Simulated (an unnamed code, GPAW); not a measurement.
# How KHgClF2 (model structure) absorbs and reflects light, part 2 of 3

Wanted: where KHgClF2 (model structure) starts to absorb, how strongly, and its refractive index. The structure is a model built here, which may or may not match a known phase. It was built so: 1 of the 3 F atoms of the cell replaced by Cl in the Cmmm structure of KHgF3. The cell is first relaxed with the unnamed code.

GPAW 26.7.0; DFT, PBE, plane-wave PAW (GPAW data sets), scalar-relativistic, RPA, optical limit.

So far: Set-up; Relaxation.

### Step 3. Ground state

The self-consistent density comes first; it also tells whether there is a gap, which decides the occupations and the need for a Drude term.

This step: DFT, PBE, plane-wave PAW (GPAW data sets), scalar-relativistic, ground state (GPAW 26.7.0).

gs.py

```python
from ase import Atoms
from ase.dft.bandgap import bandgap
from gpaw import GPAW, PW, FermiDirac

atoms = Atoms(['Hg', 'K', 'Cl', 'F', 'F'],
              cell=[[3.761779633400, -3.759169735700, 0.000000000000],
                    [3.261444167700, 3.265207970100, 0.000000000000],
                    [0.000000000000, 0.000000000000, 4.615041897700]],
              scaled_positions=[[0.500000000000, 0.500000000000, 0.000000000000],
                                [0.000000000000, 0.000000000000, 0.500000000000],
                                [1.000000000000, 0.500000000000, 1.000000000000],
                                [0.500000000000, 1.000000000000, 0.000000000000],
                                [0.500000000000, 0.500000000000, 0.500000000000]],
              pbc=[True, True, True])
atoms.calc = GPAW(mode=PW(500), xc='PBE', kpts={'size': (4, 5, 5), 'gamma': True},
                  occupations=FermiDirac(0.05), maxiter=150, txt='gs.txt')
print('energy (eV)', atoms.get_potential_energy())
print('Fermi level (eV)', atoms.calc.get_fermi_level())
print('valence electrons', atoms.calc.get_number_of_electrons())
print('gap (eV)', bandgap(atoms.calc, output=None)[0])
print('direct gap (eV)', bandgap(atoms.calc, direct=True, output=None)[0])
atoms.calc.write('gs.gpw')
```

Launch:

```
$ OMP_NUM_THREADS=1 python gs.py
```

Numbers of over 12 decimals in the logs are rounded to 6 here.

Log:

```text
__  _  _
 | _ |_)|_||  |
 |__||  | ||/\| - 26.7.0

Versions:
  Python: 3.12.14
  ASE:    3.29.0
  Numpy:  2.5.5
  Scipy:  1.18.1
  Libxc:  7.0.0

Input parameters:
  mode=PW(ecut=500.0),
  kpts=MonkhorstPack(size=(4, 5, 5), gamma=True),
  maxiter=150,
  occupations=Occupations(name='fermi-dirac', width=0.05, fixmagmom=False),
  xc=XC(name='PBE')

Diagonalizing LCAO Hamiltonian
Converting LCAO to pw mode

                    Cl

         K       F

                      F
                 Hg

Atoms  # Å, Bohr magnetons
|   | symbol |        x |         y |        z |    initial magnetic moments |
| 0 |     Hg | 3.511612 | -0.246981 | 0.000000 | ( 0.0000,  0.0000,  0.0000) |
| 1 |      K | 0.000000 |  0.000000 | 2.307521 | ( 0.0000,  0.0000,  0.0000) |
| 2 |     Cl | 5.392502 | -2.126566 | 4.615042 | ( 0.0000,  0.0000,  0.0000) |
| 3 |      F | 5.142334 |  1.385623 | 0.000000 | ( 0.0000,  0.0000,  0.0000) |
| 4 |      F | 3.511612 | -0.246981 | 2.307521 | ( 0.0000,  0.0000,  0.0000) |

Unit cell  # Å
| periodic |        x |         y |        z |  lengths |    angles |
|      yes | 3.761780 | -3.759170 | 0.000000 | 5.318115 | 90.000000 |
|      yes | 3.261444 |  3.265208 | 0.000000 | 4.615041 | 90.000000 |
|      yes | 0.000000 |  0.000000 | 4.615042 | 4.615042 | 90.013159 |

Number of symmetries: 4
Symmetry operations  # r_c * U_cc + t_c -> r_c
|   | kind |            matrix            |
| 0 |  E   |  1, 0, 0,  0, 1, 0,  0, 0, 1 |
| 1 |  σ   |  1, 0, 0,  0, 1, 0,  0, 0,-1 |
| 2 |  C2  | -1, 0, 0,  0,-1, 0,  0, 0, 1 |
| 3 |  i   | -1, 0, 0,  0,-1, 0,  0, 0,-1 |

BZ-sampling:
  Number of BZ points: 100
  Number of IBZ points: 33

  Monkhorst-Pack size: [4, 5, 5]
  Monkhorst-Pack shift: [0.125, 0.0, 0.0]

K-points  # in reciprocal-cell coordinates
|     |                                coordinates |     weight |
|   0 | (  0.00000000,   0.00000000,   0.00000000) | 0.01000000 |
|   1 | (  0.00000000,   0.00000000,   0.20000000) | 0.02000000 |
|   2 | (  0.00000000,   0.00000000,   0.40000000) | 0.02000000 |
|   3 | (  0.00000000,   0.20000000,   0.00000000) | 0.02000000 |
|   4 | (  0.00000000,   0.20000000,   0.20000000) | 0.04000000 |
|   5 | (  0.00000000,   0.20000000,   0.40000000) | 0.04000000 |
|   6 | (  0.00000000,   0.40000000,   0.00000000) | 0.02000000 |
|   7 | (  0.00000000,   0.40000000,   0.20000000) | 0.04000000 |
|   8 | (  0.00000000,   0.40000000,   0.40000000) | 0.04000000 |
|   9 | (  0.25000000,  -0.40000000,   0.00000000) | 0.02000000 |
| ... |                                            |            |
|  32 | (  0.50000000,   0.40000000,   0.40000000) | 0.04000000 |

Plane wave coefficients: 2903
Cutoff: 500.0 eV

Spin-components: 1 (collinear spins)
Bands:           29
Projectors:      26
Spin-degeneracy: 2
Datatype:        complex128

Parallelization:
  kpt:    1
  domain: 1
  band:   1

Density:
  Valence electrons: 48.0
  Components: 1
  Grid points: [28 24 24]
  Charge: 0.0  # |e|

Potential:
  Grid points: [28 24 24]

species:
  Hg:
    name:    Mercury
    id:
    Z:       80.0
    valence: 18
    core:    62
    charge:  0.0  # [|e|]
    compensation charges:
      type: gauss
      rc: 0.41  # [Å]
      lmax: 2
    cutoffs:
      filter: 2.17  # [Å]
      core: 2.06  # [Å]
    projectors
    | kind |    occ | energy [eV] | rcut [Å] |
    |   6s |  2.000 |      -6.783 |    1.307 |
    |   5p |  6.000 |     -66.572 |    1.291 |
    |   6p |  0.000 |      -1.056 |    1.291 |
    |   5d | 10.000 |      -9.891 |    1.302 |
    |    s |        |      20.429 |    1.307 |
    |    d |        |      17.320 |    1.302 |

    Using partial waves for Hg as LCAO basis

  K:
    name:    Potassium
    id:
    Z:       19.0
    valence: 9
    core:    10
    charge:  0.0  # [|e|]
    compensation charges:
      type: gauss
      rc: 0.35  # [Å]
      lmax: 2
    cutoffs:
      filter: 1.91  # [Å]
      core: 1.27  # [Å]
    projectors
    | kind |    occ | energy [eV] | rcut [Å] |
    |   3s |  2.000 |     -35.338 |    1.122 |
    |   4s |  1.000 |      -2.319 |    1.122 |
    |   3p |  6.000 |     -18.813 |    1.106 |
    |    p |        |       8.398 |    1.106 |
    |    d |        |       0.000 |    0.937 |

    Using partial waves for K as LCAO basis

  Cl:
    name:    Chlorine
    id:
    Z:       17.0
    valence: 7
    core:    10
    charge:  0.0  # [|e|]
    compensation charges:
      type: gauss
      rc: 0.25  # [Å]
      lmax: 2
    cutoffs:
      filter: 1.40  # [Å]
      core: 1.49  # [Å]
    projectors
    | kind |    occ | energy [eV] | rcut [Å] |
    |   3s |  2.000 |     -20.689 |    0.794 |
    |   3p |  5.000 |      -8.594 |    0.794 |
    |    s |        |       6.523 |    0.794 |
    |    p |        |      18.617 |    0.794 |
    |    d |        |       0.000 |    0.794 |

    Using partial waves for Cl as LCAO basis

  F:
    name:    Fluorine
    id:
    Z:       9.0
    valence: 7
    core:    2
    charge:  0.0  # [|e|]
    compensation charges:
      type: gauss
      rc: 0.20  # [Å]
      lmax: 2
    cutoffs:
      filter: 1.14  # [Å]
      core: 0.74  # [Å]
    projectors
    | kind |    occ | energy [eV] | rcut [Å] |
    |   2s |  2.000 |     -29.898 |    0.635 |
    |   2p |  5.000 |     -11.110 |    0.635 |
    |    s |        |      -2.687 |    0.635 |
    |    p |        |      16.102 |    0.635 |
    |    d |        |       0.000 |    0.635 |

    Using partial waves for F as LCAO basis

Reference energy: -567521.142912  # eV

eigensolver:
  PPCG
  Converge bands: occupied
  niter=2

density mixing:
  MSR1-Mixer
  Pratt-step length: 0.05
  Maximum mixing coefficient: 0.75
  Old densities: 10
  SVD Regularization: 0.005
  Good broyden scale: 1.0
  Trust region scale: 1.0
  Backstep threshold: 4.0
  History deletion threshold: 6.0
  Fourier metric: weight=20.0, sigma=0.015

occupation numbers:
  Fermi-Dirac:
    width: 0.0500  # eV

poisson solver:
  ecut: 4000.0  # eV

xc functional:
  name: PBE with 2 nearest neighbor stencil

convergence criteria:
- Maximum [total energy] change in last 3 cyles: 0.0005 eV / valence electron
- Maximum integral of absolute [dens]ity change: 0.0001 electrons / valence electron
- Maximum integral of absolute [eigenst]ate change: 4e-08 eV^2 / valence electron
maximum number of iterations: 150

SCF iterations
|iter     |      energy | eigst |  dens |
|iter:   1||  -17.380606 | -0.37 |       |
|iter:   2||  -16.898825 | -1.89 | -1.19 |
|iter:   3||  -15.602174 | -0.67 | -1.22 |
|iter:   4||  -15.606335 | -2.45 | -1.62 |
|iter:   5||  -15.618635c| -2.72 | -1.90 |
|iter:   6||  -15.618750c| -3.76 | -2.75 |
|iter:   7||  -15.619145c| -4.56 | -3.09 |
|iter:   8||  -15.619167c| -5.72 | -3.78 |
|iter:   9||  -15.619169c| -6.64 | -4.31c|
|iter:  10||  -15.619169c| -7.74c| -4.74c|

Converged in 10 steps
Energy contributions relative to reference atoms: (reference = -567521.142912)

Energy contributions:
  Kinetic:          48.247529
  Coulomb:         -40.907985
  Zero:             -2.512921
  External:          0.000000
  Xc:              -20.445742
  Entropy:          -0.000101
  Spinorbit:         0.000000
  ----------------------------
  Free energy:     -15.619219
  Extrapolated:    -15.619169

dipole moment: (-49.452846, 6.110537, -46.517226)  # |e|*Ang

Fermi level: 1.309
Eigenvalues  # (at kpt = [0.000, 0.000, 0.000])
| band index |      eig [eV] | occ [0-2] |
|          0 |       -60.191 |     2.000 |
|        ... |               |           |
|         16 |        -2.391 |     2.000 |
|         17 |        -2.391 |     2.000 |
|         18 |        -0.932 |     2.000 |
|         19 |        -0.867 |     2.000 |
|         20 |        -0.867 |     2.000 |
|         21 |        -0.678 |     2.000 |
|         22 |        -0.678 |     2.000 |
|         23 |        -0.674 |     2.000 |
|         24 |         1.559 |     0.013 |
|         25 |         6.567 |     0.000 |
|         26 |         8.928 |     0.000 |
|         27 |        10.876 |     0.000 |
|         28 |        11.774 |     0.000 |

Gap: 0.617 eV
Transition (v -> c):
  (s=0, k=32, n=23, [0.50, 0.40, 0.40]) -> (s=0, k=0, n=24, [0.00, 0.00, 0.00])
Direct/indirect transitions are different
Direct gap: 2.234 eV
Transition at: (s=0, k=0, n=23, [0.00, 0.00, 0.00])

--- standard output ---
energy (eV) -15.619169
Fermi level (eV) 1.309280
valence electrons 48.0
gap (eV) 0.617046
direct gap (eV) 2.233546
```

Numbers from this step:

| Item | Value |
| --- | --- |
| energy | -15.62 eV |
| Fermi energy | 1.309 eV |
| gap on the k-mesh | 0.6170 eV |
| direct gap on the mesh | 2.234 eV |
| electrons | 48 |

There is a gap, 0.62 eV on this mesh (points off the mesh can give less), so no carriers' term is needed.

### Step 4. Bands for the response

The response needs many more empty bands than the density does.

This step: DFT, PBE, plane-wave PAW (GPAW data sets), scalar-relativistic, bands at fixed density (GPAW 26.7.0).

nscf.py

```python
from ase.dft.bandgap import bandgap
from gpaw import GPAW, FermiDirac

calc = GPAW('gs.gpw').fixed_density(kpts={'size': (6, 6, 6), 'gamma': True}, nbands=68, convergence={'bands': 62},
                                    occupations=FermiDirac(0.001), txt='nscf.txt')
print('gap (eV)', bandgap(calc, output=None)[0])
print('direct gap (eV)', bandgap(calc, direct=True, output=None)[0])
print('top band over the Fermi level (eV)', min(calc.get_eigenvalues(kpt=k)[61] for k in range(len(calc.get_ibz_k_points()))) - calc.get_fermi_level())
calc.write('full.gpw', mode='all')
```

Launch:

```
$ OMP_NUM_THREADS=1 python nscf.py
```

Log:

```text
Diagonalizing LCAO Hamiltonian
Converting LCAO to pw mode
convergence criteria:
- Maximum integral of absolute [eigenst]ate change: 4e-08 eV^2 / valence electron
maximum number of iterations: 150

SCF iterations
|iter     |      energy | eigst |  dens |
|iter:   1||             | +3.33 |       |
|iter:   2||             | +2.11 |       |
|iter:   3||             | +0.98 |       |
|iter:   4||             | -0.14 |       |
|iter:   5||             | -0.93 |       |
|iter:   6||             | -1.61 |       |
|iter:   7||             | -2.26 |       |
|iter:   8||             | -2.94 |       |
|iter:   9||             | -3.57 |       |
|iter:  10||             | -4.23 |       |
|iter:  11||             | -4.87 |       |
|iter:  12||             | -5.51 |       |
|iter:  13||             | -6.10 |       |
|iter:  14||             | -6.56 |       |
|iter:  15||             | -6.94 |       |
|iter:  16||             | -7.27 |       |
|iter:  17||             | -7.58c|       |
SCF steps: 17
  __  _  _
 | _ |_)|_||  |
 |__||  | ||/\| - 26.7.0

Versions:
  Python: 3.12.14
  ASE:    3.29.0
  Numpy:  2.5.5
  Scipy:  1.18.1
  Libxc:  7.0.0

Input parameters:
  mode=PW(ecut=500.0),
  convergence={'bands': 62},
  gpts=array([28, 24, 24]),
  kpts=MonkhorstPack(size=(6, 6, 6), gamma=True),
  maxiter=150,
  nbands=68,
  occupations=Occupations(name='fermi-dirac', width=0.001, fixmagmom=False),
  parallel={},
  xc=XC(name='PBE')

--- standard output ---
gap (eV) 0.511624
direct gap (eV) 2.233546
top band over the Fermi level (eV) 24.229545
```

This step gave:

* gap on the k-mesh: 0.5116 eV

### Step 5. Dielectric function, RPA

Transitions between filled and empty bands, summed over the zone, give the optical response, so mesh, band count and broadening shape it.

The induced potential is part of this response.

This step: DFT, PBE, plane-wave PAW (GPAW data sets), scalar-relativistic, RPA, optical limit (GPAW 26.7.0).

df.py

```python
from gpaw.response.df import DielectricFunction

df = DielectricFunction('full.gpw', frequencies={'type': 'nonlinear', 'domega0': 0.03, 'omega2': 8},
                        ecut=30,
                        eta=0.2,
                        nbands=62,
                        txt='df.txt')
for direction in ['x', 'y', 'z']:
    df.get_dielectric_function(xc='RPA', direction=direction, filename=f'df_{direction}.csv')
```

Launch:

```
$ OMP_NUM_THREADS=1 python df.py
```

Log:

```text
Using integrator: PointIntegrator
NonLinearFrequencyDescriptor(from 0.000 to 89.005 eV, 530 points)
Nonperiodic BCs:  [False False False]
Using integrator: PointIntegrator
NonLinearFrequencyDescriptor(from 0.000 to 89.005 eV, 530 points)
Nonperiodic BCs:  [False False False]

Calculating chi0 body with:
    Ground state adapter containing:
    Number of spins: 1
    Number of kpoints: 216
    Number of irreducible kpoints: 80
    Number of completely occupied states: 24
    Number of partially occupied states: 24

    Linear response parametrization:
    q_c: [0.0, 0.0, 0.0]
    Number of frequency points: 530
    Planewave cutoff: 30.0
    Number of bands: 62
    Number of planewaves: 41
    Broadening (eta): 0.2

Integrating chi0 body.

Symmetries of q_c:
    Direct symmetries (Uq -> q): 4
    Indirect symmetries (TUq -> q): 0
In total 4 allowed symmetries.

80 groups of equivalent kpoints. 62.962963% reduction.

Integral kind: spectral function

Calculating chi0 optical extensions with:
    Ground state adapter containing:
    Number of spins: 1
    Number of kpoints: 216
    Number of irreducible kpoints: 80
    Number of completely occupied states: 24
    Number of partially occupied states: 24

    Linear response parametrization:
    Number of frequency points: 530
    Planewave cutoff: 30.0
    Number of bands: 62
    Number of planewaves: 41
    Broadening (eta): 0.2
Integrating chi0 head and wings.

Symmetries of q_c:
    Direct symmetries (Uq -> q): 4
    Indirect symmetries (TUq -> q): 0
In total 4 allowed symmetries.

80 groups of equivalent kpoints. 62.962963% reduction.

Integral kind: spectral function wings
```

Read-outs, printed or worked out from the files:

```
electronic dielectric constant ε∞, mean over x, y and z (by symmetry where fewer were run) : 3.085
```

Some rows of df_x.csv (energy; Re and Im without local fields; Re and Im with them):

```text
0.000000, 3.403197, 0.000000, 3.194139, 0.000000
0.555532, 3.431878, 0.021426, 3.221824, 0.020696
1.143969, 3.535079, 0.052483, 3.321629, 0.050848
1.768324, 3.782010, 0.128662, 3.561518, 0.125588
2.431988, 4.158673, 0.438386, 3.923580, 0.431619
3.138794, 4.143222, 1.670068, 3.891194, 1.646159
3.893091, 4.626264, 3.096950, 4.358149, 2.948697
4.699832, 1.560016, 2.440768, 1.376684, 2.418633
5.564682, 1.603057, 1.370021, 1.359149, 1.360996
6.494155, 1.989423, 0.858915, 1.614481, 0.858786
7.495775, 2.356989, 1.174565, 1.848081, 1.019839
8.578281, 2.208356, 2.283019, 1.848357, 1.754764
9.751884, 1.335613, 2.138656, 1.262876, 1.643466
11.028587, 1.119389, 1.703826, 1.111802, 1.302999
12.422601, 0.783887, 1.560306, 0.988650, 1.216657
13.950874, 0.855259, 1.026759, 0.850258, 0.788961
15.633783, 0.607632, 0.990458, 0.967388, 0.875170
17.496047, 1.074187, 0.611781, 0.967388, 0.613554
19.567954, 1.219996, 0.956599, 0.881788, 0.722089
21.887015, 0.113977, 1.112996, 0.891601, 0.693701
```

(Continued in part 3 of 3.)

[Machine, clock and banner lines and Python warnings are left out of the logs.]

[Logs are printed without paths, hosts, clocks, repeated set-up lines and the standing remarks that a program may print on its own settings, such as how far it seeks lower states.]

[Hosts, paths, dates, database ids (printed as entryN), source tags and the programs' standing remarks are cut or masked in the printed files.]
